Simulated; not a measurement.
# Stack of 1T-SbSeBr under In2Se2, shifted by a third of the diagonal in a perpendicular field

Aim: how the stack of 1T-SbSeBr under In2Se2, shifted by a third of the diagonal screens a field along its normal, and what the field does to its bands. A positive field points along +c.

Main program and level: unnamed code; plane-wave DFT, PBE-D3(BJ), built-in PAW, in the first sound run; inputs show where later runs differ.

## (1) The structure

The cell holds 7 atoms: 1 Br, 1 Sb, 3 Se and 2 In. Cell: a = 4.127 Å, b = 4.127 Å, c = 53.250 Å, α = 90.0°, β = 90.0°, γ = 120.0°. Regions: layer 1: 1T-SbSeBr, 3 atoms (1 Br, 1 Sb and 1 Se); layer 2: In2Se2, 4 atoms (2 Se and 2 In). Vacuum lies along c.

## (2) Relaxing the slab

The starting cell is a guess, so the in-plane lattice and the atoms are relaxed first, with the slab cut off from its images along the normal.

The input, input.yaml:

```yaml
crystal:
  lattice:
    - [4.127, 0.0, 0.0]
    - [-2.0635, 3.5740868414, 0.0]
    - [0.0, 0.0, 53.2498100985]
  atoms:
    - { symbol: Br, position: [0.6666666667, 0.3333333333, 0.3953065741] }
    - { symbol: Sb, position: [0.0, 0.0, 0.4237265695] }
    - { symbol: Se, position: [0.3333333333, 0.6666666667, 0.449896452] }
    - { symbol: Se, position: [0.6666666667, 0.3333333333, 0.5081126221] }
    - { symbol: In, position: [0.3333333333, 0.6666666667, 0.5297362622] }
    - { symbol: In, position: [0.3333333333, 0.6666666667, 0.5830697858] }
    - { symbol: Se, position: [0.6666666667, 0.3333333333, 0.6046934259] }
  periodic: [true, true, false]
kpoints:
  mp_grid: { grid: [12, 12, 1] }
hamiltonian:
  xc: pbe
  dispersion: d3bj
scf:
  occupations: { method: fermi_dirac, width: 0.05 }
  convergence: { dr2_threshold: 1.0e-09 }
relax:
  f_tol: 0.004
  max_steps: 90
  cell: {}
output:
  write_potential: true
  write_density: true
  volumetric_format: npy
```

Command:

```sh
> dft run input.yaml --threads 4 --pin off --max-ram 12288MiB --backend cpu --events-out ev --progress --plain --runs-dir out
```

Numbers of over 12 decimals in the logs are rounded to 6 here.

The log of the run:

```text
Warning: relax.cell: scf.convergence.dr2_threshold = 1e-9 eV is looser than the 1.56489461334e-10 eV advised for a relaxation that steers and ends on the stress (1e-10 eV for each atom of the cell: 7, times the square of relax.cell.stress_2d_tol = 0.05 N/m over 21.1 Å (the atoms' height at the walk's start and 5 Å past either face), 2.364e-2 GPa, over a crystal's default 0.05). What an SCF threshold leaves in a stress goes as its square root, and in the free energy as the threshold itself, and one threshold admits the most on a small cell: [figures from the program's tests cut] Set scf.convergence.dr2_threshold to 1.56489461334e-10 eV or tighter. [rest of the remark cut]
Engine: dft, x86_64-unknown-linux-gnu
Pseudopotentials: kind: paw
Pseudopotential: Br, paw, valence charge 7, recommended cutoff 420 eV (normal), Br.paw
Pseudopotential: Sb, paw, valence charge 15, recommended cutoff 420 eV (normal), Sb.paw
Pseudopotential: Se, paw, valence charge 16, recommended cutoff 420 eV (normal), Se.paw
Pseudopotential: In, paw, valence charge 13, recommended cutoff 420 eV (normal), In.paw
Functional definition: PBE
  parameter kappa = 0.804
  parameter beta = 0.066725
  exchange = pbe_x(kappa = kappa, mu = beta*pi^2/3)
  correlation = pbe_c(beta = beta)
Crystal: 7 atoms, lattice volume = 785.448 Å³
Basis set: ecut = 420 eV, 15153 PW (Γ), exchange–correlation on 60×60×720 points (8 copies of the dense FFT grid, shifted against one another)
Bands: 58, of which v1, the nominal top of the filled ones, is band 48 counted from 1 (47 counted from 0)
Symmetry: 6 space group operations
Space group: P3m1 (ITA 156), of the structure as read, at distance tolerance 9.2e-5 Å
k-points: 19 of 144 (time reversal used)
Non-local potential: Br, projectors of the file, l = 0: 2, l = 1: 2, l = 2: 2
Non-local potential: Sb, projectors of the file, l = 0: 2, l = 1: 2, l = 2: 2, l = 3: 2
Non-local potential: Se, projectors of the file, l = 0: 2, l = 1: 2, l = 2: 3, l = 3: 1
Non-local potential: In, projectors of the file, l = 0: 2, l = 1: 2, l = 2: 2, l = 3: 2
PAW form: soft (Blöchl's): semilocal exchange-correlation on the pseudo side does not see the compensation charge
PAW one-centre angular grid: Br, 110 points (default); XC on 64 Gauss nodes
PAW one-centre angular grid: Sb, 590 points (default); XC on 64 Gauss nodes
PAW one-centre angular grid: Se, 590 points (default); XC on 64 Gauss nodes
PAW one-centre angular grid: In, 590 points (default); XC on 64 Gauss nodes
Initial density: superposition of atomic densities (neutral atoms: chi_scale 0, normalization atom), corrected by the library's trained network
Initial wavefunctions: pseudopotential atomic-orbital guess
Functional: x = pbe(κ = 0.804, μ = 0.219515), c = pbe(β = 0.066725)
SCF iter   1: F=—  HF=-36875.416777 eV  |F-HF|=—  |Δ(HF+E_count)|=         —  Δρ=1.11e-3  dr2=4.62e-2  ethr=1.77e-3  ⟨swp⟩=16.4  Hψ=6572  notcnv=0  defer=11
preconditioner: auto → LDOS  [insulator: Δε(μ)=0.184 eV  Ē_g=12.434 eV  σ=0.050 eV  W_gap=0.57  n_scr=110 (ndim 8)  ℏωp=9.9 eV  f_vac=0.726  D(μ)=0.17/eV (n_scr^D=2)  ε∞_Penn≈1.6  β→1.0]
SCF iter   2: F=—  HF=-36875.455540 eV  |F-HF|=—  |Δ(HF+E_count)|=   3.88e-2  Δρ=2.39e-3  dr2=3.60e-1  ethr=4.82e-5  ⟨swp⟩=4.2  Hψ=2641  notcnv=0  defer=58
preconditioner: auto → Resta (q_TF=auto, 1.922 Å⁻¹)  ε∞=1.6  [insulator: Δε(μ)=0.333 eV  Ē_g=12.428 eV  σ=0.050 eV  W_gap=0.88  n_scr=110 (ndim 8)  ℏωp=9.9 eV  f_vac=0.726  D(μ)=0.06/eV (n_scr^D=0)  ε∞_Penn≈1.6  vacuum switching on, ρ_ref=1.1e-2 e/Å³  β→0.5]
SCF iter   3: F=—  HF=-36875.417374 eV  |F-HF|=—  |Δ(HF+E_count)|=   3.82e-2  Δρ=5.47e-4  dr2=2.61e-2  ethr=4.82e-5  ⟨swp⟩=3.3  Hψ=1938  notcnv=0  defer=58
SCF iter   4: F=—  HF=-36875.415070 eV  |F-HF|=—  |Δ(HF+E_count)|=   2.30e-3  Δρ=2.63e-4  dr2=2.51e-3  ethr=2.72e-5  ⟨swp⟩=2.3  Hψ=1440  notcnv=0  defer=57
SCF iter   5: F=—  HF=-36875.415078 eV  |F-HF|=—  |Δ(HF+E_count)|=   7.97e-6  Δρ=1.17e-4  dr2=2.46e-4  ethr=2.62e-6  ⟨swp⟩=2.7  Hψ=1773  notcnv=0  defer=57
SCF iter   6: F=—  HF=-36875.415180 eV  |F-HF|=—  |Δ(HF+E_count)|=   1.03e-4  Δρ=6.34e-5  dr2=5.59e-5  ethr=2.57e-7  ⟨swp⟩=2.3  Hψ=1699  notcnv=0  defer=51
SCF iter   7: F=—  HF=-36875.415176 eV  |F-HF|=—  |Δ(HF+E_count)|=   4.27e-6  Δρ=3.20e-5  dr2=6.22e-6  ethr=5.83e-8  ⟨swp⟩=2.6  Hψ=1451  notcnv=0  defer=51
SCF iter   8: F=—  HF=-36875.415218 eV  |F-HF|=—  |Δ(HF+E_count)|=   4.13e-5  Δρ=1.08e-5  dr2=1.02e-6  ethr=6.48e-9  ⟨swp⟩=2.9  Hψ=1799  notcnv=0  defer=51
SCF iter   9: F=—  HF=-36875.415219 eV  |F-HF|=—  |Δ(HF+E_count)|=   1.44e-6  Δρ=3.16e-6  dr2=7.10e-8  ethr=1.07e-9  ⟨swp⟩=2.3  Hψ=1693  notcnv=0  defer=51
SCF iter  10: F=—  HF=-36875.415219 eV  |F-HF|=—  |Δ(HF+E_count)|=   1.32e-7  Δρ=9.81e-7  dr2=1.14e-8  ethr=7.40e-11  ⟨swp⟩=3.6  Hψ=2506  notcnv=0  defer=51
SCF iter  11: F=-36875.415219 eV  HF=-36875.415219 eV  |F-HF|=7.63e-9  |Δ(HF+E_count)|=   2.90e-8  Δρ=3.64e-7  dr2=9.95e-10  ethr=1.04e-12  ⟨swp⟩=9.5  Hψ=8561  notcnv=0
SCF 1 converged in 11 iterations: F = -36875.415219 eV  dr2 = 9.95e-10
  greatest PAW one-centre occupation: 1.000 electrons in one spin orbital (limit 2), on the Se atom at site 2 (counted from 0), in its partial waves of l = 2
relax step   1: F+E_penalty+E_count = -36875.41521913 eV  Δ(F+E_penalty+E_count) = +0.000e0 eV  max|allowed force component| = 1.646e0 eV/Å  Δτ_max = 0.0000 Å  P = +2.139 N/m  Ω = 785.448 Å³  fix = [c, alpha, beta]  reactions: c +0.000 N/m  (11 SCF iters, accepted)
Crystal: 7 atoms, lattice volume = 785.340 Å³
Initial density: handed on by an earlier stage of this run
Initial wavefunctions: those handed on with the density
iter 1 solved again at ethr=3.14e-4 eV; its pass at ethr=3.10e-3 eV (dr2=3.02e-1 eV) is discarded
SCF iter   1: F=—  HF=-36875.789094 eV  |F-HF|=—  |Δ(HF+E_count)|=         —  Δρ=2.53e-3  dr2=3.25e-1  ethr=3.14e-4  ⟨swp⟩=3.3  Hψ=5735  notcnv=0
preconditioner: auto → Resta (q_TF=auto, 1.922 Å⁻¹)  ε∞=1.7  [insulator: Δε(μ)=0.587 eV  Ē_g=12.238 eV  σ=0.050 eV  W_gap=0.99  n_scr=110 (ndim 8)  ℏωp=9.9 eV  f_vac=0.722  D(μ)=0.00/eV (n_scr^D=0)  ε∞_Penn≈1.7  vacuum switching on, ρ_ref=1.1e-2 e/Å³]
SCF iter   2: F=—  HF=-36875.908562 eV  |F-HF|=—  |Δ(HF+E_count)|=   1.19e-1  Δρ=4.62e-3  dr2=1.89e0  ethr=3.14e-4  ⟨swp⟩=4.7  Hψ=2872  notcnv=0  defer=28  recentre
SCF iter   3: F=—  HF=-36875.757500 eV  |F-HF|=—  |Δ(HF+E_count)|=   1.51e-1  Δρ=1.48e-3  dr2=6.26e-2  ethr=3.14e-4  ⟨swp⟩=4.4  Hψ=1876  notcnv=0  defer=37
[...]
relax step   4: F+E_penalty+E_count = -36875.83400963 eV  Δ(F+E_penalty+E_count) = -2.299e-2 eV  max|allowed force component| = 6.884e-2 eV/Å  Δτ_max = 0.1193 Å  P = -0.407 N/m  Ω = 753.008 Å³  energy of the carried Pulay correction = +1.407e-3 eV  fix = [c, alpha, beta]  reactions: c -0.000 N/m  (12 SCF iters, accepted)
[...]
relax step   5: F+E_penalty+E_count = -36875.83629560 eV  Δ(F+E_penalty+E_count) = -2.286e-3 eV  max|allowed force component| = 2.105e-2 eV/Å  Δτ_max = 0.0255 Å  P = +0.030 N/m  Ω = 747.837 Å³  energy of the carried Pulay correction = +1.639e-3 eV  fix = [c, alpha, beta]  reactions: c +0.000 N/m  (10 SCF iters, accepted)
[...]
relax step   6: F+E_penalty+E_count = -36875.83646624 eV  Δ(F+E_penalty+E_count) = -1.706e-4 eV  max|allowed force component| = 5.328e-3 eV/Å  Δτ_max = 0.0158 Å  P = +0.008 N/m  Ω = 747.202 Å³  energy of the carried Pulay correction = +1.668e-3 eV  fix = [c, alpha, beta]  reactions: c +0.000 N/m  (10 SCF iters, accepted)
[...]
relax step   7: F+E_penalty+E_count = -36875.83646571 eV  Δ(F+E_penalty+E_count) = +5.325e-7 eV  max|allowed force component| = 1.269e-3 eV/Å  Δτ_max = 0.0019 Å  P = +0.001 N/m  Ω = 747.389 Å³  energy of the carried Pulay correction = +1.660e-3 eV  fix = [c, alpha, beta]  reactions: c +0.000 N/m  (8 SCF iters, accepted)
Basis set: ecut = 420 eV, 14673 PW (Γ), exchange–correlation on 54×54×720 points (8 copies of the dense FFT grid, shifted against one another)
Initial wavefunctions: pseudopotential atomic-orbital guess (no wavefunctions were taken with the density)
iter 1 solved again at ethr=7.87e-7 eV; its pass at ethr=3.10e-3 eV (dr2=7.55e-4 eV) is discarded
SCF iter   1: F=—  HF=-36875.834800 eV  |F-HF|=—  |Δ(HF+E_count)|=         —  Δρ=3.09e-5  dr2=1.23e-6  ethr=7.87e-7  ⟨swp⟩=5.1  Hψ=10522  notcnv=0
eigensolver tolerance schedule: the retry pair's looser diagonalisation over-reported the residual by 612.10 of it (diagonalisation noise at 0.18 of the residual, at the tolerance the schedule requests for it); recorded, not acted on — ethr = c·dr2/N_el stays at c = 1.0e-1
SCF iter   2: F=—  HF=-36875.834851 eV  |F-HF|=—  |Δ(HF+E_count)|=   5.03e-5  Δρ=1.49e-5  dr2=3.61e-7  ethr=1.28e-9  ⟨swp⟩=4.4  Hψ=2971  notcnv=0
SCF iter   3: F=—  HF=-36875.834851 eV  |F-HF|=—  |Δ(HF+E_count)|=   5.42e-7  Δρ=5.18e-6  dr2=1.53e-6  ethr=3.76e-10  ⟨swp⟩=2.7  Hψ=1786  notcnv=0  recentre
SCF iter   4: F=—  HF=-36875.834851 eV  |F-HF|=—  |Δ(HF+E_count)|=   7.02e-8  Δρ=3.83e-6  dr2=5.91e-7  ethr=3.76e-10  ⟨swp⟩=3.1  Hψ=1503  notcnv=0
SCF iter   5: F=—  HF=-36875.834851 eV  |F-HF|=—  |Δ(HF+E_count)|=   2.56e-8  Δρ=1.03e-6  dr2=5.56e-9  ethr=3.76e-10  ⟨swp⟩=1.9  Hψ=1429  notcnv=0
SCF iter   6: F=—  HF=-36875.834851 eV  |F-HF|=—  |Δ(HF+E_count)|=   1.58e-9  Δρ=2.94e-7  dr2=1.09e-9  ethr=5.79e-12  ⟨swp⟩=3.2  Hψ=1985  notcnv=0
SCF iter   7: F=-36875.834851 eV  HF=-36875.834851 eV  |F-HF|=1.06e-9  |Δ(HF+E_count)|=  3.06e-10  Δρ=1.72e-7  dr2=8.34e-10  ethr=1.04e-12  ⟨swp⟩=14.4  Hψ=7834  notcnv=0
SCF 8 converged in 7 iterations: F = -36875.834851 eV  dr2 = 8.34e-10
relax step   8: F+E_penalty+E_count = -36875.83485121 eV  Δ(F+E_penalty+E_count) = +1.615e-3 eV  max|allowed force component| = 1.479e-3 eV/Å  Δτ_max = 0.0000 Å  P = -0.001 N/m  Ω = 747.389 Å³  fix = [c, alpha, beta]  reactions: c -0.000 N/m  stress off target by 7.94e-4 N/m on what of the cell is left free  SCF on the basis re-selected at this cell (its energy is not comparable with the rows above)  (7 SCF iters)
basis re-selected at this cell: Δ(F+E_penalty+E_count) = +1.615e-3 eV, ΔP = -0.002 N/m vs the last step (what re-selecting the basis moved, of the pressure what is left beyond the Pulay correction that the steps carried, after the strain that the cell walked since its last selection, with what the two solves' SCF thresholds leave and, on support functions, any second-order correction that the steps lacked; it is no measure of the basis error at this ecutwfc). The dense FFT grid was sized anew with the basis: this SCF ran on 27×27×360 points, the steps before it on 30×30×360, so part of this shift can come from that change (see relax.cell in the input reference). [rest of the remark cut]
WARN: The output density's exchange-correlation potential varies sharply where the density is thin. Do not read a vacuum level from v_tot or v_xc, or from such a field of the output density. On a cell that repeats whose density bears no net charge and no dipole along the vacuum's axis use v_es (v_loc + v_h of the components); under efield.dipole_correction with no amplitude use v_es + v_field, which holds any externa [...]
SCF converged after 7 iterations
Free energy (F): -36875.834851 eV
Harris-Foulkes:  -36875.834851 eV  (|F-HF|=1.06e-9)
Internal energy: -36875.834849 eV  (E = F + TS)
E sigma→0 (E₀):  -36875.834850 eV
Entropy (-TS):   -0.000002 eV (-0.000 meV/atom)
Fermi energy:    -5.181049 eV
--- Per-component energies (eV) ---
  E_band       = -2734.090452
  E_kinetic    = 1178.571380
  E_local      = -538959.624850  (includes V_loc(G=0)·N_el)
  E_nonlocal   = -621.693236
  E_hartree    = 268405.821550
  E_xc         = -1144.711997
  E_vxc        = -690.743326  (∫ρ·V_xc dr)
  E_paw        = -20863.770619  (= ΣΔE_a)
  E_vpaw       = -452.250956  (= ΣTr[D̂ρ^β])
  E_aug_tail   = -0.001744  (compensation charges beyond the density's cutoff)
  E_ewald      = 255131.487946
  E_disp       = -1.913280  (pairwise vdW)
  E_smearing   = -0.000002  (= −TS)
  E_closure    = 0.000000  (closes the sum)
  Σ components = -36875.834851   (vs F -36875.834851, Δ=0.00e0)
--- Forces (eV/Å), atoms counted from 1 ---
  atom   1  Br     0.00000000     0.00000000    -0.00032544
  atom   2  Sb    -0.00000000     0.00000000     0.00017071
  atom   3  Se     0.00000000    -0.00000000     0.00015145
  atom   4  Se     0.00000000     0.00000000    -0.00064086
  atom   5  In    -0.00000000    -0.00000000     0.00028938
  atom   6  In     0.00000000    -0.00000000    -0.00112106
  atom   7  Se     0.00000000     0.00000000     0.00147956
  max |Σ_I F_I| component: 3.75e-6 eV/Å
--- 2D stress c σ (N/m, compression-positive) ---
       -0.000794      -0.000000       0.000000
       -0.000000      -0.000794       0.000000
        0.000000       0.000000      -0.000000
  P = ½ c Tr σ = -0.0008 N/m
--- Band table (eV; the first three rows and the last of 19) ---
  k-point 0: bands = [... 44 lower, -6.7103, -6.6199, -6.6199, -5.8304, -4.7249, -4.2688, -3.5564, -3.5564, ... 6 higher]
  k-point 1: bands = [... 44 lower, -6.7881, -6.6953, -6.4125, -5.7545, -4.4056, -4.0599, -3.5083, -3.4438, ... 6 higher]
  k-point 2: bands = [... 44 lower, -6.9815, -6.8836, -6.2370, -5.8569, -4.0830, -3.5936, -3.1791, -3.1410, ... 6 higher]
  k-point 18: bands = [... 44 lower, -7.7846, -7.4090, -7.1739, -6.4068, -3.6875, -3.2304, -3.0589, -2.4641, ... 6 higher]
  the weakly bound empty levels are not read free of the cell's end (no_gap_told)
--- Relaxed structure (7 steps of the walk, 7 accepted, 1 SCFs on fresh bases) ---
  F+E_penalty+E_count = -36875.83485121 eV   max|allowed force component| = 1.479e-3 eV/Å   (the final SCF, on the basis selected at the relaxed cell)
  cell:  # Å, volume = 747.3890 Å³
    - [4.025770, -7.492497374644831e-18, 0]
    - [-2.012885, 3.486419, 0]
    - [0, 0, 53.2498100985]
  atoms:
    - { symbol: Br, position: [0.666667, 0.333333, 0.388195] }
    - { symbol: Sb, position: [0, 0, 0.423772] }
    - { symbol: Se, position: [0.333333, 0.666667, 0.452782] }
    - { symbol: Se, position: [0.666667, 0.333333, 0.506908] }
    - { symbol: In, position: [0.333333, 0.666667, 0.531208] }
    - { symbol: In, position: [0.333333, 0.666667, 0.583681] }
    - { symbol: Se, position: [0.666667, 0.333333, 0.607996] }
```

Run time: 2.6 min. Hardware: 4 threads of AMD EPYC 7R13 (Zen 3), shared host; peak memory 1.8 GiB.

The steps of the relaxation:

```csv
step,energy less that of the first step (eV),largest force component (eV/Å),volume (Å³)
1,0.0000,1.6462,785.45
2,-0.3336,0.5200,785.34
3,-0.3958,0.2189,761.66
4,-0.4188,0.0688,753.01
5,-0.4211,0.0211,747.84
6,-0.4212,0.0053,747.20
7,-0.4212,0.0013,747.39
8*,-0.4196,0.0015,747.39
```

Relaxation steps marked * repeat the geometry before them on a plane-wave basis chosen anew for their cell, so energy and pressure can jump there.

Forces are held to the 6 operations that the run works with; a distortion that breaks them can't arise in this run.

```csv
cell as run,before,after,change
a (Å),4.127,4.026,-2.5 %
b (Å),4.127,4.026,-2.5 %
```

The atoms that moved most (Å, along periodic axes as changes of fractional coordinates times the final cell, across vacuum about the mean position):

```csv
atom,dx,dy,dz,length
Br1,0.000,0.000,-0.379,0.379
Se7,0.000,0.000,0.176,0.176
Se3,0.000,0.000,0.154,0.154
In5,0.000,0.000,0.078,0.078
Se4,0.000,0.000,-0.064,0.064
In6,0.000,0.000,0.033,0.033
```

The lattice constant a goes from 4.127 to 4.026 Å.

(Part 1 of 4 ends here.)

[Logs are printed without paths, hosts, clocks, repeated set-up lines and the standing remarks that a program may print on its own settings, such as how far it seeks lower states.]

[Hosts, paths, dates, database ids (printed as entryN), source tags and the programs' standing remarks are cut or masked in the printed files.]

[Maps of the electrostatic potential energy from the program leave out the sawtooth potential of an applied field or a dipole correction, so their vacuum need not be flat; planar profiles and work functions include it.]
